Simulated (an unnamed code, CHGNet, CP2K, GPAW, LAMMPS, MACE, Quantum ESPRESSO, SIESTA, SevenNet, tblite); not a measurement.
# What went wrong? CP2K on water on Al(100) at 300 K (96 atoms)

Program: CP2K 2026.2, a calculation on a cell of 36 Al, 20 O and 40 H, 12.9 Å³ an atom.

File input.inp:

```
&GLOBAL
  PROJECT cell
  RUN_TYPE ENERGY_FORCE
  PRINT_LEVEL LOW
&END GLOBAL
&FORCE_EVAL
  METHOD QS
  STRESS_TENSOR ANALYTICAL
  &DFT
    BASIS_SET_FILE_NAME BASIS_MOLOPT
    POTENTIAL_FILE_NAME GTH_POTENTIALS
    &MGRID
      CUTOFF 600
      REL_CUTOFF 50
      NGRIDS 5
    &END MGRID
    &QS
      EPS_DEFAULT 1.0E-12
    &END QS
    &SCF
      SCF_GUESS ATOMIC
      EPS_SCF 1.0E-06
      MAX_SCF 5
      ADDED_MOS 37
      &DIAGONALIZATION
        ALGORITHM STANDARD
      &END DIAGONALIZATION
      &SMEAR ON
        METHOD FERMI_DIRAC
        ELECTRONIC_TEMPERATURE [K] 580
      &END SMEAR
      &MIXING
        METHOD BROYDEN_MIXING
        ALPHA 0.15
        NBROYDEN 8
      &END MIXING
      &PRINT
        &RESTART OFF
        &END RESTART
      &END PRINT
    &END SCF
    &XC
      &XC_FUNCTIONAL PBE
      &END XC_FUNCTIONAL
    &END XC
    &PRINT
      &MULLIKEN ON
      &END MULLIKEN
      &LOWDIN ON
      &END LOWDIN
      &MO ON
        EIGENVALUES T
        OCCUPATION_NUMBERS T
        MO_INDEX_RANGE 123 146
        &EACH
          QS_SCF 0
        &END EACH
        ADD_LAST NUMERIC
      &END MO
    &END PRINT
  &END DFT
  &SUBSYS
    &CELL
      A 8.59135 0.00000 0.00000
      B 0.00000 8.59135 0.00000
      C 0.00000 0.00000 16.80510
    &END CELL
    &TOPOLOGY
      COORD_FILE_NAME structure.xyz
      COORD_FILE_FORMAT XYZ
    &END TOPOLOGY
    &KIND Al
      BASIS_SET DZVP-MOLOPT-SR-GTH-q3
      POTENTIAL GTH-PBE-q3
    &END KIND
    &KIND O
      BASIS_SET DZVP-MOLOPT-SR-GTH-q6
      POTENTIAL GTH-PBE-q6
    &END KIND
    &KIND H
      BASIS_SET DZVP-MOLOPT-SR-GTH-q1
      POTENTIAL GTH-PBE-q1
    &END KIND
  &END SUBSYS
  &PRINT
    &FORCES ON
    &END FORCES
    &STRESS_TENSOR ON
    &END STRESS_TENSOR
  &END PRINT
&END FORCE_EVAL
```

File structure.xyz:

```xyz
96

Al 1.43192 1.43192 0.00000
Al 4.29568 1.43192 0.00000
Al 7.15952 1.43192 0.00000
Al 1.43192 4.29568 0.00000
Al 4.29568 4.29568 0.00000
Al 7.15952 4.29568 0.00000
Al 1.43192 7.15952 0.00000
Al 4.29568 7.15952 0.00000
Al 7.15952 7.15952 0.00000
Al 0.00000 0.00000 2.02501
[... 82 atom lines left out ...]
H 4.38425 5.98516 14.42970
O 1.31516 0.67949 8.88973
H 0.33042 0.85312 8.89813
H 1.47952 8.28627 8.82957
```

Started as:

```bash
> OMP_NUM_THREADS=2 cp2k.psmp -i input.inp > output.txt
```

Numbers of over 12 decimals in the logs are rounded to 6 here.

Output:

```text
CP2K| version string:                                       CP2K version 2026.2
 CP2K| Input file name                                                 input.inp
 GLOBAL| Basis set file name                                        BASIS_MOLOPT
 GLOBAL| Potential file name                                      GTH_POTENTIALS
 GLOBAL| Run type                                                   ENERGY_FORCE
 GLOBAL| Total number of message passing processes                             1
 GLOBAL| Number of threads for this process                                    2
 TOTAL NUMBERS AND MAXIMUM NUMBERS
  Total number of            - Atomic kinds:                                   3
                             - Atoms:                                         96
                             - Shell sets:                                    96
                             - Shells:                                       400
                             - Primitive Cartesian functions:                444
                             - Cartesian basis functions:                    984
                             - Spherical basis functions:                    928
  Maximum angular momentum of- Orbital basis functions:                        2
                             - Local part of the GTH pseudopotential:          2
                             - Non-local part of the GTH pseudopotential:      2
 SCF PARAMETERS         Density guess:                                    ATOMIC
                        max_scf:                                               5
                        eps_scf:                                        1.00E-06
                        added MOs                                        37    0
                        Mixing method:                            BROYDEN_MIXING
                                                charge density mixing in g-space
                        Smear method:                                FERMI_DIRAC
                        Electronic temperature [K]:                        580.0
                        Electronic temperature [a.u.]:                  1.84E-03
                        Accuracy threshold:                             1.00E-10
 Extrapolation method: initial_guess
 Number of electrons:                                                        268
 Number of occupied orbitals:                                                134
 Number of molecular orbitals:                                               171
 Number of orbital functions:                                                928
 Number of independent orbital functions:                                    928
 SCF WAVEFUNCTION OPTIMIZATION
  Step     Update method    Convergence         Total energy    Change
     1 NoMix/Diag. 0.15E+00     0.90982992      -417.9371982816 -4.18E+02
     2 Broy./Diag. 0.15E+00     0.20935411      -390.0635779467  2.79E+01
     3 Broy./Diag. 0.15E+00     0.19326780      -407.2766009964 -1.72E+01
     4 Broy./Diag. 0.15E+00     0.05630770      -423.5503635933 -1.63E+01
     5 Broy./Diag. 0.15E+00     0.04768121      -420.4929077875  3.06E+00
  Leaving inner SCF loop after reaching     5 steps.
  Electronic density on regular grids:       -267.9999999999        0.0000000001
  Core density on regular grids:              267.9999999996       -0.0000000004
  Total charge density on r-space grids:       -0.0000000003
  Total charge density g-space grids:          -0.0000000003
  Overlap energy of the core charge distribution:               2.80685e-07
  Self energy of the core charge distribution:              -1090.051350
  Core Hamiltonian energy:                                    299.247852
  Hartree energy:                                             483.216779
  Exchange-correlation energy:                               -112.894348
  Electronic entropic energy:                                  -0.016763
  Fermi energy:                                                 0.122402
  Total energy:                                              -420.492908
  Total energy (extrapolated to T->0):                       -420.484526
 *   ___                                                                       *
 *  /   \                                                                      *
 * [ABORT]                                                                     *
 *  \___/     SCF run NOT converged. To continue the calculation regardless,   *
 *    |             please set the keyword IGNORE_CONVERGENCE_FAILURE.         *
 *  O/|                                                                        *
 * /| |                                                                        *
```

Wall time 43 s (2 threads of Arm Neoverse V2, shared host); peak memory 2.7 GiB.

Banners, paths, timers and routine set-up lines are dropped from the logs unmarked, and long logs keep their key lines alone; longer cuts are marked.

**Question.** What is wrong with this input?

Too few SCF iterations: iteration limit 5.

The run ended unconverged.

[Also dropped from logs without a mark: logging warnings of Python, and SIESTA's first energy breakdown and zero terms.]

[Logs are printed without paths, hosts, clocks, repeated set-up lines and the standing remarks that a program may print on its own settings, such as how far it seeks lower states.]

[Hosts, paths, dates, database ids (printed as entryN), source tags and the programs' standing remarks are cut or masked in the printed files.]

[This study's Quantum ESPRESSO runs used version 7.5.]
